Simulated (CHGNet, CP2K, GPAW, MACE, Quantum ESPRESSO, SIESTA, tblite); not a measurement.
# CP2K runs on Σ5 (001) twist boundary in Ge (77 atoms), part 3 of 4

Aim: run Σ5 (001) twist boundary in Ge (77 atoms) in CP2K and see how near its forces come to a plane-wave reference.

Program: CP2K 2026.2; the method stands at each step. Banners, paths, timers and routine set-up lines are dropped from the logs unmarked, and long logs keep their key lines alone; longer cuts are marked.

So far. Step 6 (PBE+D3, DZVP-UZH, 350/50 Ry, diagonalisation): Against the first run (5.0 %), the force difference from the reference is 6.6 %; the model has changed, so this is no error of the program alone. Step 7 (PBE, DZVP-UZH, 175/50 Ry, diagonalisation): Against the first run (5.0 %), the force difference from the reference is 5.0 %: the change moves forces by 0.19 meV/Å r.m.s., so most of the difference comes from elsewhere.

### Step 8. PBEsol, PBE potentials, DZVP-UZH, 350/50 Ry, diagonalisation

Method: Kohn-Sham DFT, PBEsol, GTH-PBE pseudopotentials, Gaussian and plane waves, DZVP-MOLOPT (UZH set), diagonalisation.

Contents of input.inp:

```
&GLOBAL
  PROJECT cell
  RUN_TYPE ENERGY_FORCE
  PRINT_LEVEL LOW
&END GLOBAL
&FORCE_EVAL
  METHOD QS
  STRESS_TENSOR ANALYTICAL
  &DFT
    BASIS_SET_FILE_NAME BASIS_MOLOPT_UZH
    POTENTIAL_FILE_NAME POTENTIAL_UZH
    &MGRID
      CUTOFF 350
      REL_CUTOFF 50
    &END MGRID
    &QS
      EPS_DEFAULT 1.0E-12
    &END QS
    &SCF
      SCF_GUESS ATOMIC
      EPS_SCF 5.0E-06
      MAX_SCF 200
      ADDED_MOS 34
      &DIAGONALIZATION
        ALGORITHM STANDARD
      &END DIAGONALIZATION
      &SMEAR ON
        METHOD FERMI_DIRAC
        ELECTRONIC_TEMPERATURE [K] 580
      &END SMEAR
      &MIXING
        METHOD BROYDEN_MIXING
        ALPHA 0.15
        NBROYDEN 12
      &END MIXING
      &PRINT
        &RESTART OFF
        &END RESTART
      &END PRINT
    &END SCF
    &XC
      &XC_FUNCTIONAL
        &PBE
          PARAMETRIZATION PBESOL
        &END PBE
      &END XC_FUNCTIONAL
    &END XC
    &PRINT
      &MULLIKEN ON
      &END MULLIKEN
      &HIRSHFELD ON
        SHAPE_FUNCTION DENSITY
      &END HIRSHFELD
      &MO ON
        EIGENVALUES T
        OCCUPATION_NUMBERS T
        MO_INDEX_RANGE 143 166
        &EACH
          QS_SCF 0
        &END EACH
        ADD_LAST NUMERIC
      &END MO
    &END PRINT
  &END DFT
  &SUBSYS
    &CELL
      A 8.94608 0.00000 0.00000
      B 0.00000 8.94608 0.00000
      C 0.00000 0.00000 22.56460
    &END CELL
    &COORD
      SCALED
[... 77 atom lines left out: the same atoms as in the first run ...]
    &END COORD
    &KIND Ge
      BASIS_SET DZVP-MOLOPT-PBE-GTH-q4
      POTENTIAL GTH-PBE-q4
    &END KIND
  &END SUBSYS
  &PRINT
    &FORCES ON
    &END FORCES
    &STRESS_TENSOR ON
    &END STRESS_TENSOR
  &END PRINT
&END FORCE_EVAL
```

The run is started by

```bash
> OMP_NUM_THREADS=2 cp2k.psmp -i input.inp > output.txt
```

Numbers of over 12 decimals in the logs are rounded to 6 here.

The program printed:

```text
CP2K| version string:                                       CP2K version 2026.2
 CP2K| Input file name                                                 input.inp
 GLOBAL| Basis set file name                                    BASIS_MOLOPT_UZH
 GLOBAL| Potential file name                                       POTENTIAL_UZH
 GLOBAL| Run type                                                   ENERGY_FORCE
 GLOBAL| Total number of message passing processes                             1
 GLOBAL| Number of threads for this process                                    2
 TOTAL NUMBERS AND MAXIMUM NUMBERS
  Total number of            - Atomic kinds:                                   1
                             - Atoms:                                         77
[... lines left out ...]
                        Smear method:                                FERMI_DIRAC
[... lines left out ...]
 Number of electrons:                                                        308
[... lines left out ...]
  Step     Update method    Convergence         Total energy    Change
[... lines left out ...]
  *** SCF run converged in    18 steps ***
[... lines left out ...]
  Fermi energy:                                                 0.153192
  Total energy:                                              -301.120461
  Total energy (extrapolated to T->0):                       -301.115386
[... lines left out ...]
 MO| E(Fermi):            0.153192 a.u.          4.168561 eV
[... lines left out ...]
 !-----------------------------------------------------------------------------!
 !-----------------------------------------------------------------------------!
                           Hirshfeld Charges
  #Atom  Element  Kind  Ref Charge     Population                    Net charge
      1       Ge     1       4.000          4.013                        -0.013
      2       Ge     1       4.000          4.023                        -0.023
      3       Ge     1       4.000          4.020                        -0.020
[...]
76       Ge     1       4.000          3.971                         0.029
     77       Ge     1       4.000          3.965                         0.035
  Total Charge                                                           -0.000
 !-----------------------------------------------------------------------------!
 ENERGY| Total FORCE_EVAL ( QS ) energy [hartree]           -301.120501
 FORCES| Atomic forces [hartree/bohr]
 FORCES|   Atom     x               y               z               |f|
 FORCES|      1  1.39282466E-02 -9.55967987E-03  1.66719755E-03   1.69753669E-02
 FORCES|      2 -4.55840739E-03 -1.02724627E-03  6.65661365E-03   8.13294646E-03
 FORCES|      3 -9.09923669E-03  1.94058629E-02 -1.28614000E-02   2.49959843E-02
[...]
FORCES|     76  3.04412002E-03 -2.05066964E-02 -2.93252561E-03   2.09377881E-02
 FORCES|     77  7.89022627E-03  1.37573971E-02  2.50841050E-02   2.96771624E-02
 FORCES| Sum    -2.06436844E-08  1.58955344E-07 -5.22922714E-09
 FORCES| Total atomic force                                       1.60375521E-07
 STRESS| Analytical stress tensor [bar]
 STRESS|                        x                   y                   z
 STRESS|      x        5.46919980699E+04   2.03049940675E+03   9.08750541972E+03
 STRESS|      y        2.03049940675E+03   4.68783414948E+04  -3.48004743135E+03
 STRESS|      z        9.08750541972E+03  -3.48004743135E+03   5.76717516598E+04
 STRESS| 1/3 Trace                                             5.30806970748E+04
```

Compared with the plane-wave run:

```yaml
r_m_s_force_component: 0.4217 eV/Å
r_m_s_difference_of_force_components: 28.09 meV/Å
longest_difference_of_force_vectors: 124.9 meV/Å
force_difference_over_r_m_s_force: 6.911 %
slope_of_forces_against_the_reference_s: 1.036
correlation_of_force_components: 0.9984
pressure: 5.308 GPa
pressure_difference: 0.0251 GPa
```

Against the first run (5.0 %), the force difference from the reference is 6.9 %; the model has changed, so this is no error of the program alone.

### Step 9. PBE, DZVP-UZH, 122/50 Ry, diagonalisation

Method: Kohn-Sham DFT, PBE, GTH-PBE pseudopotentials, Gaussian and plane waves, DZVP-MOLOPT (UZH set), diagonalisation.

Changes to input.inp since step 8:

```diff
@@ -12,3 +12,3 @@
     &MGRID
-      CUTOFF 350
+      CUTOFF 122
       REL_CUTOFF 50
@@ -41,6 +41,3 @@
     &XC
-      &XC_FUNCTIONAL
-        &PBE
-          PARAMETRIZATION PBESOL
-        &END PBE
+      &XC_FUNCTIONAL PBE
       &END XC_FUNCTIONAL
```

The program printed:

```text
CP2K| version string:                                       CP2K version 2026.2
 CP2K| Input file name                                                 input.inp
 GLOBAL| Basis set file name                                    BASIS_MOLOPT_UZH
 GLOBAL| Potential file name                                       POTENTIAL_UZH
 GLOBAL| Run type                                                   ENERGY_FORCE
 GLOBAL| Total number of message passing processes                             1
 GLOBAL| Number of threads for this process                                    2
 TOTAL NUMBERS AND MAXIMUM NUMBERS
  Total number of            - Atomic kinds:                                   1
                             - Atoms:                                         77
[... lines left out ...]
                        Smear method:                                FERMI_DIRAC
[... lines left out ...]
 Number of electrons:                                                        308
[... lines left out ...]
  Step     Update method    Convergence         Total energy    Change
[... lines left out ...]
  *** SCF run converged in    18 steps ***
[... lines left out ...]
  Fermi energy:                                                 0.153629
  Total energy:                                              -301.836278
  Total energy (extrapolated to T->0):                       -301.831317
[... lines left out ...]
 MO| E(Fermi):            0.153629 a.u.          4.180457 eV
[... lines left out ...]
 !-----------------------------------------------------------------------------!
 !-----------------------------------------------------------------------------!
                           Hirshfeld Charges
  #Atom  Element  Kind  Ref Charge     Population                    Net charge
      1       Ge     1       4.000          4.013                        -0.013
      2       Ge     1       4.000          4.023                        -0.023
      3       Ge     1       4.000          4.020                        -0.020
[...]
76       Ge     1       4.000          3.971                         0.029
     77       Ge     1       4.000          3.966                         0.034
  Total Charge                                                           -0.000
 !-----------------------------------------------------------------------------!
 ENERGY| Total FORCE_EVAL ( QS ) energy [hartree]           -301.836297
 FORCES| Atomic forces [hartree/bohr]
 FORCES|   Atom     x               y               z               |f|
 FORCES|      1  1.39380116E-02 -8.97455387E-03  2.32570733E-03   1.67397640E-02
 FORCES|      2 -4.36142305E-03 -1.31287809E-03  6.55633881E-03   7.98318474E-03
 FORCES|      3 -8.85912696E-03  1.81477189E-02 -1.24164941E-02   2.37063949E-02
[...]
FORCES|     76  2.75691966E-03 -2.05411891E-02 -3.95171938E-03   2.10987474E-02
 FORCES|     77  7.96754523E-03  1.40058434E-02  2.46779758E-02   2.94728335E-02
 FORCES| Sum     9.52841847E-05  4.62561936E-04 -8.02677617E-05
 FORCES| Total atomic force                                       4.79046485E-04
 STRESS| Analytical stress tensor [bar]
 STRESS|                        x                   y                   z
 STRESS|      x        6.07688823981E+04   1.64430764974E+03   9.22431532105E+03
 STRESS|      y        1.64430764974E+03   5.36958188877E+04  -3.48053138982E+03
 STRESS|      z        9.22431532105E+03  -3.48053138982E+03   6.58071447835E+04
 STRESS| 1/3 Trace                                             6.00906153564E+04
```

Numbers from this run, and their distance from the reference:

* r.m.s. force component: 0.4166 eV/Å
* r.m.s. difference of force components: 20.26 meV/Å
* longest difference of force vectors: 99.45 meV/Å
* force difference over r.m.s. force: 4.984 %
* slope of forces against the reference's: 1.024
* correlation of force components: 0.9991
* pressure: 6.009 GPa
* pressure difference: 0.7261 GPa
* energy less the same-level run's: 0.0044 meV/atom
* r.m.s. force difference from the same-level run: 0.517 meV/Å

This is a coarse setting, run to see what it loses.

Against the first run (5.0 %), the force difference from the reference is 5.0 %: the change moves forces by 0.52 meV/Å r.m.s., so most of the difference comes from elsewhere.

### Step 10. PBE, DZVP-UZH, 350/30 Ry, diagonalisation

Method: Kohn-Sham DFT, PBE, GTH-PBE pseudopotentials, Gaussian and plane waves, DZVP-MOLOPT (UZH set), diagonalisation.

Changes to input.inp since step 9:

```diff
@@ -12,4 +12,4 @@
     &MGRID
-      CUTOFF 122
-      REL_CUTOFF 50
+      CUTOFF 350
+      REL_CUTOFF 30
     &END MGRID
@@ -67,6 +67,6 @@
     &END CELL
-    &COORD
-      SCALED
-[... 77 atom lines left out: the same atoms as in the first run ...]
-    &END COORD
+    &TOPOLOGY
+      COORD_FILE_NAME structure.xyz
+      COORD_FILE_FORMAT XYZ
+    &END TOPOLOGY
     &KIND Ge
```

Contents of structure.xyz:

```xyz
77

[... 77 atom lines left out: the same atoms as in the first run ...]
```

The program printed:

```text
CP2K| version string:                                       CP2K version 2026.2
 CP2K| Input file name                                                 input.inp
 GLOBAL| Basis set file name                                    BASIS_MOLOPT_UZH
 GLOBAL| Potential file name                                       POTENTIAL_UZH
 GLOBAL| Run type                                                   ENERGY_FORCE
 GLOBAL| Total number of message passing processes                             1
 GLOBAL| Number of threads for this process                                    2
[... lines left out ...]
                        Smear method:                                FERMI_DIRAC
[... lines left out ...]
 Number of electrons:                                                        308
[... lines left out ...]
  Step     Update method    Convergence         Total energy    Change
[... lines left out ...]
  *** SCF run converged in    18 steps ***
[... lines left out ...]
  Fermi energy:                                                 0.153628
  Total energy:                                              -301.836385
  Total energy (extrapolated to T->0):                       -301.831423
[... lines left out ...]
 MO| E(Fermi):            0.153628 a.u.          4.180425 eV
[... lines left out ...]
     77       Ge     1       4.000          3.966                         0.034
  Total Charge                                                           -0.000
 !-----------------------------------------------------------------------------!
 ENERGY| Total FORCE_EVAL ( QS ) energy [hartree]           -301.836404
 FORCES| Atomic forces [hartree/bohr]
 FORCES|   Atom     x               y               z               |f|
 FORCES|      1  1.39175537E-02 -8.97649634E-03  2.31714905E-03   1.67225885E-02
 FORCES|      2 -4.36849470E-03 -1.31942969E-03  6.56347759E-03   7.99399016E-03
 FORCES|      3 -8.87823245E-03  1.81246542E-02 -1.24112474E-02   2.36931459E-02
[...]
FORCES|     76  2.76470736E-03 -2.05277014E-02 -3.94376218E-03   2.10851462E-02
 FORCES|     77  7.95031006E-03  1.39822118E-02  2.46856121E-02   2.94633522E-02
 FORCES| Sum    -3.82753296E-04  1.30242833E-04  1.27340628E-06
 FORCES| Total atomic force                                       4.04307930E-04
 STRESS| Analytical stress tensor [bar]
 STRESS|                        x                   y                   z
 STRESS|      x        6.07961338781E+04   1.64247582654E+03   9.22485616814E+03
 STRESS|      y        1.64247582654E+03   5.37222928996E+04  -3.48080664986E+03
 STRESS|      z        9.22485616814E+03  -3.48080664986E+03   6.58119246366E+04
 STRESS| 1/3 Trace                                             6.01101171381E+04
```

Numbers from this run, and their distance from the reference:

```
r.m.s. force component                          : 0.4165 eV/Å
r.m.s. difference of force components           : 20.18 meV/Å
longest difference of force vectors             : 98.75 meV/Å
force difference over r.m.s. force              : 4.965 %
slope of forces against the reference's         : 1.024
correlation of force components                 : 0.9991
pressure                                        : 6.011 GPa
pressure difference                             : 0.728 GPa
energy less the same-level run's                : -0.0333 meV/atom
r.m.s. force difference from the same-level run : 0.298 meV/Å
```

This is a coarse setting, run to see what it loses.

Against the first run (5.0 %), the force difference from the reference is 5.0 %: the change moves forces by 0.30 meV/Å r.m.s., so most of the difference comes from elsewhere.

### Step 11. revPBE, PBE potentials, DZVP-UZH, 350/50 Ry, diagonalisation

Method: Kohn-Sham DFT, revPBE, GTH-PBE pseudopotentials, Gaussian and plane waves, DZVP-MOLOPT (UZH set), diagonalisation.

Changes to input.inp since step 10:

```diff
@@ -13,3 +13,3 @@
       CUTOFF 350
-      REL_CUTOFF 30
+      REL_CUTOFF 50
     &END MGRID
@@ -41,3 +41,6 @@
     &XC
-      &XC_FUNCTIONAL PBE
+      &XC_FUNCTIONAL
+        &PBE
+          PARAMETRIZATION REVPBE
+        &END PBE
       &END XC_FUNCTIONAL
```

structure.xyz is that of step 10.

The program printed:

```text
CP2K| version string:                                       CP2K version 2026.2
 CP2K| Input file name                                                 input.inp
 GLOBAL| Basis set file name                                    BASIS_MOLOPT_UZH
 GLOBAL| Potential file name                                       POTENTIAL_UZH
 GLOBAL| Run type                                                   ENERGY_FORCE
 GLOBAL| Total number of message passing processes                             1
 GLOBAL| Number of threads for this process                                    2
 TOTAL NUMBERS AND MAXIMUM NUMBERS
  Total number of            - Atomic kinds:                                   1
                             - Atoms:                                         77
[... lines left out ...]
                        Smear method:                                FERMI_DIRAC
[... lines left out ...]
 Number of electrons:                                                        308
[... lines left out ...]
  Step     Update method    Convergence         Total energy    Change
[... lines left out ...]
  *** SCF run converged in    18 steps ***
[... lines left out ...]
  Fermi energy:                                                 0.154262
  Total energy:                                              -302.075148
  Total energy (extrapolated to T->0):                       -302.070231
[... lines left out ...]
 MO| E(Fermi):            0.154262 a.u.          4.197685 eV
[... lines left out ...]
 !-----------------------------------------------------------------------------!
 !-----------------------------------------------------------------------------!
                           Hirshfeld Charges
  #Atom  Element  Kind  Ref Charge     Population                    Net charge
      1       Ge     1       4.000          4.013                        -0.013
      2       Ge     1       4.000          4.023                        -0.023
      3       Ge     1       4.000          4.020                        -0.020
[...]
76       Ge     1       4.000          3.971                         0.029
     77       Ge     1       4.000          3.966                         0.034
  Total Charge                                                           -0.000
 !-----------------------------------------------------------------------------!
 ENERGY| Total FORCE_EVAL ( QS ) energy [hartree]           -302.075131
 FORCES| Atomic forces [hartree/bohr]
 FORCES|   Atom     x               y               z               |f|
 FORCES|      1  1.37436288E-02 -8.74183961E-03  2.44847910E-03   1.64712520E-02
 FORCES|      2 -4.29289932E-03 -1.39589651E-03  6.52437272E-03   7.93378542E-03
 FORCES|      3 -8.67408352E-03  1.75909138E-02 -1.22502743E-02   2.31246447E-02
[...]
FORCES|     76  2.59023414E-03 -2.03403772E-02 -4.19399782E-03   2.09291633E-02
 FORCES|     77  7.89742290E-03  1.39960154E-02  2.45380307E-02   2.93321102E-02
 FORCES| Sum     5.92612724E-08 -1.88768317E-07 -8.64929326E-07
 FORCES| Total atomic force                                       8.87270035E-07
 STRESS| Analytical stress tensor [bar]
 STRESS|                        x                   y                   z
 STRESS|      x        6.32438328388E+04   1.43327956002E+03   9.31034078387E+03
 STRESS|      y        1.43327956002E+03   5.65145371088E+04  -3.48747053155E+03
 STRESS|      z        9.31034078387E+03  -3.48747053155E+03   6.89854494558E+04
 STRESS| 1/3 Trace                                             6.29146064678E+04
```

Compared with the plane-wave run:

- r.m.s. force component: 0.4139 eV/Å
- r.m.s. difference of force components: 18.42 meV/Å
- longest difference of force vectors: 87.06 meV/Å
- force difference over r.m.s. force: 4.531 %
- slope of forces against the reference's: 1.017
- correlation of force components: 0.9991
- pressure: 6.292 GPa
- pressure difference: 1.008 GPa

Against the first run (5.0 %), the force difference from the reference is 4.5 %; the model has changed, so this is no error of the program alone.

[end of part 3 of 4]

[Also dropped from logs without a mark: logging warnings of Python, and SIESTA's first energy breakdown and zero terms.]

[Logs are printed without paths, hosts, clocks, repeated set-up lines and the standing remarks that a program may print on its own settings, such as how far it seeks lower states.]

[Hosts, paths, dates, database ids (printed as entryN), source tags and the programs' standing remarks are cut or masked in the printed files.]

[This study's Quantum ESPRESSO runs used version 7.5.]
